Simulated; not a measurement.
# Bismuthene monolayer in a perpendicular field

Wanted: the out-of-plane response of the bismuthene monolayer. A positive field points along +c.

Calculated with an electronic-structure code; plane-wave DFT, PBE-D3(BJ), built-in PAW, in the first sound run; inputs show where later runs differ.

## Step 1: Set-up

The cell holds 2 atoms: 2 Bi. Cell: a = 4.340 Å, b = 4.340 Å, c = 19.740 Å, α = 90.0°, β = 90.0°, γ = 120.0°. Vacuum lies along c.

## Step 2: Relaxing the slab

The starting cell is a guess, so the in-plane lattice and the atoms are relaxed first, with the slab cut off from its images along the normal. The program lengthens the vector along the normal by itself, so c and the volume that it reports differ from the typed ones.

Input file input.yaml:

```yaml
crystal:
  lattice:
    - [4.34, 0.0, 0.0]
    - [-2.17, 3.7585502524, 0.0]
    - [0.0, 0.0, 19.74]
  atoms:
    - { symbol: Bi, position: [0.6666666667, 0.3333333333, 0.4559270517] }
    - { symbol: Bi, position: [0.3333333333, 0.6666666667, 0.5440729483] }
  periodic: [true, true, false]
kpoints:
  mp_grid: { grid: [12, 12, 1] }
hamiltonian:
  xc: pbe
  dispersion: d3bj
scf:
  occupations: { method: fermi_dirac, width: 0.05 }
  convergence: { dr2_threshold: 1.0e-09 }
relax:
  f_tol: 0.004
  max_steps: 90
  cell: {}
output:
  write_potential: true
  write_density: true
  volumetric_format: npy
```

Started as:

```bash
dft run input.yaml --threads 2 --pin off --max-ram 3072MiB --backend cpu --events-out ev --progress --plain --runs-dir out
```

Numbers of over 12 decimals in the logs are rounded to 6 here.

Log:

```text
Warning: crystal.periodic: the lattice vector that does not repeat stood 0.000° off the slab's normal, 19.740 Å along it as the deck builds it. The run solves the slab on a vector along the normal, 27.280 Å long, with every atom where it was (on the deck's vector they left 18.00 Å outside them, and the widest stretch free of ions among them is 1.74 Å). A fractional position that the run reports is one of the run's ce [...]
Warning: relax.cell: scf.convergence.dr2_threshold = 1e-9 eV is looser than the 1.45108817129e-10 eV advised for a relaxation that steers and ends on the stress (1e-10 eV for each atom of the cell: 2, times the square of relax.cell.stress_2d_tol = 0.05 N/m over 11.7 Å (the atoms' height at the walk's start and 5 Å past either face), 4.259e-2 GPa, over a crystal's default 0.05). What an SCF threshold leaves in a stress goes as its square root, and in the free energy as the threshold itself, and one threshold admits the most on a small cell: [figures from the program's tests cut] Set scf.convergence.dr2_threshold to 1.45108817129e-10 eV or tighter. [rest of the remark cut]
crystal.periodic: the lattice vector that does not repeat stood 0.000° off the slab's normal, 19.740 Å along it as the deck builds it. The run solves the slab on a vector along the normal, 27.280 Å long, with every atom where it was (on the deck's vector they left 18.00 Å outside them, and the widest stretch free of ions among them is 1.74 Å). A fractional position that the run reports is one of the run's cell, which [...]
Engine: dft, x86_64-unknown-linux-gnu
Pseudopotentials: kind: paw
Pseudopotential: Bi, paw, valence charge 15, recommended cutoff 420 eV (normal), Bi.paw
Functional definition: PBE
  parameter kappa = 0.804
  parameter beta = 0.066725
  exchange = pbe_x(kappa = kappa, mu = beta*pi^2/3)
  correlation = pbe_c(beta = beta)
Crystal: 2 atoms, lattice volume = 444.994 Å³
Basis set: ecut = 420 eV, 8773 PW (Γ), exchange–correlation on 60×60×384 points (8 copies of the dense FFT grid, shifted against one another)
Bands: 19, of which v1, the nominal top of the filled ones, is band 15 counted from 1 (14 counted from 0)
Symmetry: 12 space group operations
Space group: P-3m1 (ITA 164), of the structure as read, at distance tolerance 7.6e-5 Å
k-points: 19 of 144
Non-local potential: Bi, projectors of the file, l = 0: 2, l = 1: 2, l = 2: 2, l = 3: 2
PAW form: soft (Blöchl's): semilocal exchange-correlation on the pseudo side does not see the compensation charge
PAW one-centre angular grid: Bi, 590 points (default); XC on 64 Gauss nodes
Initial density: superposition of atomic densities (neutral atoms: chi_scale 0, normalization atom), corrected by the library's trained network
Initial wavefunctions: pseudopotential atomic-orbital guess
Functional: x = pbe(κ = 0.804, μ = 0.219515), c = pbe(β = 0.066725)
SCF iter   1: F=—  HF=-24793.320093 eV  |F-HF|=—  |Δ(HF+E_count)|=         —  Δρ=4.59e-4  dr2=1.35e-3  ethr=1.77e-3  ⟨swp⟩=12.7  Hψ=2896  notcnv=0
preconditioner: auto → Resta (q_TF=auto, 1.741 Å⁻¹)  ε∞=1.5  [insulator: Δε(μ)=0.590 eV  Ē_g=7.154 eV  σ=0.050 eV  W_gap=0.99  n_scr=44 (ndim 8)  ℏωp=5.2 eV  f_vac=0.773  D(μ)=0.00/eV (n_scr^D=0)  ε∞_Penn≈1.5  vacuum switching on, ρ_ref=3.7e-3 e/Å³]
SCF iter   2: F=—  HF=-24793.322010 eV  |F-HF|=—  |Δ(HF+E_count)|=   1.92e-3  Δρ=2.49e-4  dr2=4.56e-4  ethr=4.49e-6  ⟨swp⟩=4.4  Hψ=1184  notcnv=0
SCF iter   3: F=—  HF=-24793.323748 eV  |F-HF|=—  |Δ(HF+E_count)|=   1.74e-3  Δρ=8.98e-5  dr2=1.12e-4  ethr=1.52e-6  ⟨swp⟩=4.5  Hψ=868  notcnv=0
SCF iter   4: F=—  HF=-24793.323718 eV  |F-HF|=—  |Δ(HF+E_count)|=   2.97e-5  Δρ=2.35e-5  dr2=5.80e-6  ethr=3.74e-7  ⟨swp⟩=3.3  Hψ=819  notcnv=0
SCF iter   5: F=—  HF=-24793.323735 eV  |F-HF|=—  |Δ(HF+E_count)|=   1.65e-5  Δρ=6.93e-6  dr2=3.34e-7  ethr=1.93e-8  ⟨swp⟩=2.7  Hψ=619  notcnv=0
SCF iter   6: F=—  HF=-24793.323861 eV  |F-HF|=—  |Δ(HF+E_count)|=   1.26e-4  Δρ=2.12e-6  dr2=3.73e-8  ethr=1.11e-9  ⟨swp⟩=2.9  Hψ=666  notcnv=0
SCF iter   7: F=—  HF=-24793.323861 eV  |F-HF|=—  |Δ(HF+E_count)|=   7.83e-8  Δρ=5.65e-7  dr2=2.09e-9  ethr=1.24e-10  ⟨swp⟩=3.4  Hψ=745  notcnv=0
SCF iter   8: F=-24793.323861 eV  HF=-24793.323861 eV  |F-HF|=1.09e-10  |Δ(HF+E_count)|=  2.91e-10  Δρ=9.66e-8  dr2=3.84e-11  ethr=3.33e-12  ⟨swp⟩=11.5  Hψ=2800  notcnv=0
SCF 1 converged in 8 iterations: F = -24793.323861 eV  dr2 = 3.84e-11
  greatest PAW one-centre occupation: 0.987 electrons in one spin orbital (limit 2), on the Bi atom at site 1 (counted from 0), in its partial waves of l = 2
relax step   1: F+E_penalty+E_count = -24793.32386134 eV  Δ(F+E_penalty+E_count) = +0.000e0 eV  max|allowed force component| = 1.267e-1 eV/Å  Δτ_max = 0.0000 Å  P = -0.560 N/m  Ω = 444.994 Å³  fix = [c, alpha, beta]  reactions: c -0.000 N/m  (8 SCF iters, accepted)
Crystal: 2 atoms, lattice volume = 439.443 Å³
Basis set: ecut = 420 eV, 8533 PW (Γ), exchange–correlation on 60×60×384 points (8 copies of the dense FFT grid, shifted against one another)
Initial density: handed on by an earlier stage of this run
Initial wavefunctions: those handed on with the density
iter 1 solved again at ethr=1.96e-6 eV; its pass at ethr=3.10e-3 eV (dr2=5.89e-4 eV) is discarded
SCF iter   1: F=—  HF=-24793.327924 eV  |F-HF|=—  |Δ(HF+E_count)|=         —  Δρ=2.92e-4  dr2=5.01e-4  ethr=1.96e-6  ⟨swp⟩=4.4  Hψ=3316  notcnv=0
preconditioner: auto → Resta (q_TF=auto, 1.744 Å⁻¹)  ε∞=1.5  [insulator: Δε(μ)=0.590 eV  Ē_g=7.218 eV  σ=0.050 eV  W_gap=0.99  n_scr=44 (ndim 8)  ℏωp=5.2 eV  f_vac=0.773  D(μ)=0.00/eV (n_scr^D=0)  ε∞_Penn≈1.5  vacuum switching on, ρ_ref=3.8e-3 e/Å³]
SCF iter   2: F=—  HF=-24793.327795 eV  |F-HF|=—  |Δ(HF+E_count)|=   1.29e-4  Δρ=1.53e-4  dr2=7.24e-5  ethr=1.67e-6  ⟨swp⟩=3.0  Hψ=684  notcnv=0
SCF iter   3: F=—  HF=-24793.327811 eV  |F-HF|=—  |Δ(HF+E_count)|=   1.58e-5  Δρ=3.74e-5  dr2=6.90e-6  ethr=2.41e-7  ⟨swp⟩=2.6  Hψ=559  notcnv=0
SCF iter   4: F=—  HF=-24793.327819 eV  |F-HF|=—  |Δ(HF+E_count)|=   8.91e-6  Δρ=7.04e-6  dr2=2.24e-7  ethr=2.30e-8  ⟨swp⟩=3.6  Hψ=745  notcnv=0
SCF iter   5: F=—  HF=-24793.327959 eV  |F-HF|=—  |Δ(HF+E_count)|=   1.40e-4  Δρ=2.00e-6  dr2=1.85e-8  ethr=7.48e-10  ⟨swp⟩=2.8  Hψ=703  notcnv=0
SCF iter   6: F=-24793.327959 eV  HF=-24793.327959 eV  |F-HF|=9.06e-10  |Δ(HF+E_count)|=   1.89e-8  Δρ=3.56e-7  dr2=3.68e-10  ethr=3.33e-12  ⟨swp⟩=11.2  Hψ=3433  notcnv=0
SCF 2 converged in 6 iterations: F = -24793.327959 eV  dr2 = 3.68e-10
relax step   2: F+E_penalty+E_count = -24793.32795931 eV  Δ(F+E_penalty+E_count) = -4.098e-3 eV  max|allowed force component| = 1.631e-1 eV/Å  Δτ_max = 0.0136 Å  P = -0.122 N/m  Ω = 439.443 Å³  energy of the carried Pulay correction = +1.601e-4 eV  fix = [c, alpha, beta]  reactions: c -0.000 N/m  (6 SCF iters, accepted)
Crystal: 2 atoms, lattice volume = 434.483 Å³
Basis set: ecut = 420 eV, 8461 PW (Γ), exchange–correlation on 60×60×384 points (8 copies of the dense FFT grid, shifted against one another)
iter 1 solved again at ethr=1.54e-6 eV; its pass at ethr=3.10e-3 eV (dr2=4.61e-4 eV) is discarded
SCF iter   1: F=—  HF=-24793.331810 eV  |F-HF|=—  |Δ(HF+E_count)|=         —  Δρ=2.70e-4  dr2=5.83e-4  ethr=1.54e-6  ⟨swp⟩=4.8  Hψ=3305  notcnv=0
preconditioner: auto → Resta (q_TF=auto, 1.747 Å⁻¹)  ε∞=1.5  [insulator: Δε(μ)=0.590 eV  Ē_g=7.217 eV  σ=0.050 eV  W_gap=0.99  n_scr=32 (ndim 8)  ℏωp=5.3 eV  f_vac=0.771  D(μ)=0.00/eV (n_scr^D=0)  ε∞_Penn≈1.5  vacuum switching on, ρ_ref=3.8e-3 e/Å³]
SCF iter   2: F=—  HF=-24793.331636 eV  |F-HF|=—  |Δ(HF+E_count)|=   1.74e-4  Δρ=1.40e-4  dr2=4.75e-5  ethr=1.54e-6  ⟨swp⟩=2.1  Hψ=644  notcnv=0
SCF iter   3: F=—  HF=-24793.331644 eV  |F-HF|=—  |Δ(HF+E_count)|=   8.12e-6  Δρ=5.49e-5  dr2=8.33e-6  ethr=1.58e-7  ⟨swp⟩=2.5  Hψ=571  notcnv=0
SCF iter   4: F=—  HF=-24793.331660 eV  |F-HF|=—  |Δ(HF+E_count)|=   1.59e-5  Δρ=4.79e-6  dr2=1.27e-7  ethr=2.78e-8  ⟨swp⟩=2.8  Hψ=565  notcnv=0
SCF iter   5: F=—  HF=-24793.331784 eV  |F-HF|=—  |Δ(HF+E_count)|=   1.23e-4  Δρ=1.17e-6  dr2=7.73e-9  ethr=4.23e-10  ⟨swp⟩=3.1  Hψ=724  notcnv=0
SCF iter   6: F=-24793.331784 eV  HF=-24793.331784 eV  |F-HF|=3.75e-10  |Δ(HF+E_count)|=   6.10e-9  Δρ=2.77e-7  dr2=2.51e-10  ethr=3.33e-12  ⟨swp⟩=12.7  Hψ=3147  notcnv=0
SCF 3 converged in 6 iterations: F = -24793.331784 eV  dr2 = 2.51e-10
relax step   3: F+E_penalty+E_count = -24793.33178372 eV  Δ(F+E_penalty+E_count) = -3.824e-3 eV  max|allowed force component| = 2.893e-2 eV/Å  Δτ_max = 0.0136 Å  P = -0.063 N/m  Ω = 434.483 Å³  energy of the carried Pulay correction = +3.048e-4 eV  fix = [c, alpha, beta]  reactions: c -0.000 N/m  (6 SCF iters, accepted)
[...]
relax step   4: F+E_penalty+E_count = -24793.33215518 eV  Δ(F+E_penalty+E_count) = -3.715e-4 eV  max|allowed force component| = 2.188e-4 eV/Å  Δτ_max = 0.0044 Å  P = +0.002 N/m  Ω = 432.021 Å³  energy of the carried Pulay correction = +3.773e-4 eV  fix = [c, alpha, beta]  reactions: c +0.000 N/m  (6 SCF iters, accepted)
Initial wavefunctions: pseudopotential atomic-orbital guess (no wavefunctions were taken with the density)
iter 1 solved again at ethr=1.08e-7 eV; its pass at ethr=3.10e-3 eV (dr2=3.25e-5 eV) is discarded
SCF iter   1: F=—  HF=-24793.331853 eV  |F-HF|=—  |Δ(HF+E_count)|=         —  Δρ=1.62e-5  dr2=2.17e-7  ethr=1.08e-7  ⟨swp⟩=6.8  Hψ=4618  notcnv=0
preconditioner: auto → Resta (q_TF=auto, 1.749 Å⁻¹)  ε∞=1.6  [insulator: Δε(μ)=0.585 eV  Ē_g=6.775 eV  σ=0.050 eV  W_gap=0.99  n_scr=32 (ndim 8)  ℏωp=5.1 eV  f_vac=0.771  D(μ)=0.00/eV (n_scr^D=0)  ε∞_Penn≈1.6  vacuum switching on, ρ_ref=3.3e-3 e/Å³]
SCF iter   2: F=—  HF=-24793.331764 eV  |F-HF|=—  |Δ(HF+E_count)|=   8.84e-5  Δρ=7.69e-6  dr2=4.13e-8  ethr=7.23e-10  ⟨swp⟩=3.2  Hψ=877  notcnv=0
SCF iter   3: F=—  HF=-24793.331764 eV  |F-HF|=—  |Δ(HF+E_count)|=   4.71e-8  Δρ=1.26e-6  dr2=1.17e-9  ethr=1.38e-10  ⟨swp⟩=2.5  Hψ=563  notcnv=0
SCF iter   4: F=-24793.331764 eV  HF=-24793.331764 eV  |F-HF|=1.46e-11  |Δ(HF+E_count)|=   1.71e-9  Δρ=1.31e-7  dr2=3.43e-11  ethr=3.33e-12  ⟨swp⟩=18.0  Hψ=3408  notcnv=0
SCF 5 converged in 4 iterations: F = -24793.331764 eV  dr2 = 3.43e-11
relax step   5: F+E_penalty+E_count = -24793.33176428 eV  Δ(F+E_penalty+E_count) = +3.909e-4 eV  max|allowed force component| = 1.504e-4 eV/Å  Δτ_max = 0.0000 Å  P = +0.003 N/m  Ω = 432.021 Å³  fix = [c, alpha, beta]  reactions: c +0.000 N/m  stress off target by 2.69e-3 N/m on what of the cell is left free  SCF on the basis re-selected at this cell (its energy is not comparable with the rows above)  (4 SCF iters)
basis re-selected at this cell: Δ(F+E_penalty+E_count) = +3.909e-4 eV, ΔP = +0.001 N/m vs the last step (what re-selecting the basis moved, of the pressure what is left beyond the Pulay correction that the steps carried, after the strain that the cell walked since its last selection, with what the two solves' SCF thresholds leave and, on support functions, any second-order correction that the steps lacked; it is no m [...]
SCF converged after 4 iterations
Free energy (F): -24793.331764 eV
Harris-Foulkes:  -24793.331764 eV  (|F-HF|=1.46e-11)
Internal energy: -24793.331720 eV  (E = F + TS)
E sigma→0 (E₀):  -24793.331742 eV
Entropy (-TS):   -0.000045 eV (-0.022 meV/atom)
Fermi energy:    -3.706463 eV
--- Per-component energies (eV) ---
  E_band       = -624.080891
  E_kinetic    = 604.531087
  E_local      = -32264.102409  (includes V_loc(G=0)·N_el)
  E_nonlocal   = 1118.378646
  E_hartree    = 15388.117321
  E_xc         = -301.298816
  E_vxc        = -286.775415  (∫ρ·V_xc dr)
  E_paw        = -21326.611978  (= ΣΔE_a)
  E_vpaw       = -572.346825  (= ΣTr[D̂ρ^β])
  E_aug_tail   = -0.000871  (compensation charges beyond the density's cutoff)
  E_ewald      = 11988.106345
  E_disp       = -0.451045  (pairwise vdW)
  E_smearing   = -0.000045  (= −TS)
  E_closure    = 0.000000  (closes the sum)
  Σ components = -24793.331764   (vs F -24793.331764, Δ=0.00e0)
--- Forces (eV/Å), atoms counted from 1 ---
  atom   1  Bi    -0.00000000     0.00000000     0.00015041
  atom   2  Bi     0.00000000    -0.00000000    -0.00015041
  max |Σ_I F_I| component: 4.63e-18 eV/Å
--- 2D stress c σ (N/m, compression-positive) ---
        0.002688       0.000000       0.000000
        0.000000       0.002688       0.000000
        0.000000       0.000000       0.000000
  P = ½ c Tr σ = 0.0027 N/m
--- Band table (eV; the first three rows and the last of 19) ---
  k-point 0: bands = [... 11 lower, -12.5971, -5.0410, -4.0175, -4.0175, -3.4322, -1.4752, -1.4752, -0.3823]
  k-point 1: bands = [... 11 lower, -12.6150, -5.0165, -4.8456, -4.1777, -2.7487, -1.7786, -1.3435, -0.2855]
  k-point 2: bands = [... 11 lower, -12.6844, -5.8184, -4.9791, -4.5373, -2.8145, -1.5742, -1.0944, -0.0555]
  k-point 18: bands = [... 11 lower, -14.2920, -7.3744, -6.1801, -6.1801, -2.8533, -1.0957, -1.0957, 1.9362]
  the weakly bound empty levels are not read free of the cell's end (no_gap_told)
--- Relaxed structure (4 steps of the walk, 4 accepted, 1 SCFs on fresh bases) ---
  F+E_penalty+E_count = -24793.33176428 eV   max|allowed force component| = 1.504e-4 eV/Å   (the final SCF, on the basis selected at the relaxed cell)
  cell:  # Å, volume = 432.0207 Å³
    - [4.276267, 0, 0]
    - [-2.138133, 3.703356, 0]
    - [0, 0, 27.279999997768]
  atoms:
    - { symbol: Bi, position: [0.666667, 0.333333, 0.329750] }
    - { symbol: Bi, position: [0.333333, 0.666667, 0.393857] }
```

Wall time 35 s (2 threads of AMD EPYC 7R43, shared host); peak memory 0.67 GiB; 66 s of CPU time.

Step by step:

```tsv
step	energy less that of the first step (eV)	largest force component (eV/Å)	volume (Å³)
1	0.0000	0.1267	444.99
2	-0.0041	0.1631	439.44
3	-0.0079	0.0289	434.48
4	-0.0083	0.0002	432.02
5*	-0.0079	0.0001	432.02
```

Relaxation steps marked * repeat the geometry before them on a plane-wave basis chosen anew for their cell, so energy and pressure can jump there.

The run keeps the 12 symmetry operations that it works with, so distortions that break them were not tested.

```tsv
cell as run	before	after	change
a (Å)	4.340	4.276	-1.5 %
b (Å)	4.340	4.276	-1.5 %
```

Final coordinates:

```xyz
2
Lattice="4.2763 0.0000 0.0000 -2.1381 3.7034 0.0000 0.0000 0.0000 27.2800" Properties=species:S:1:pos:R:3
Bi    2.1381    1.2345    8.9956
Bi    0.0000    2.4689   10.7444
```

The lattice constant a goes from 4.340 to 4.276 Å.

(Continued in part 2 of 4.)

[Logs are printed without paths, hosts, clocks, repeated set-up lines and the standing remarks that a program may print on its own settings, such as how far it seeks lower states.]

[Hosts, paths, dates, database ids (printed as entryN), source tags and the programs' standing remarks are cut or masked in the printed files.]

[Maps of the electrostatic potential energy from the program leave out the sawtooth potential of an applied field or a dipole correction, so their vacuum need not be flat; planar profiles and work functions include it.]
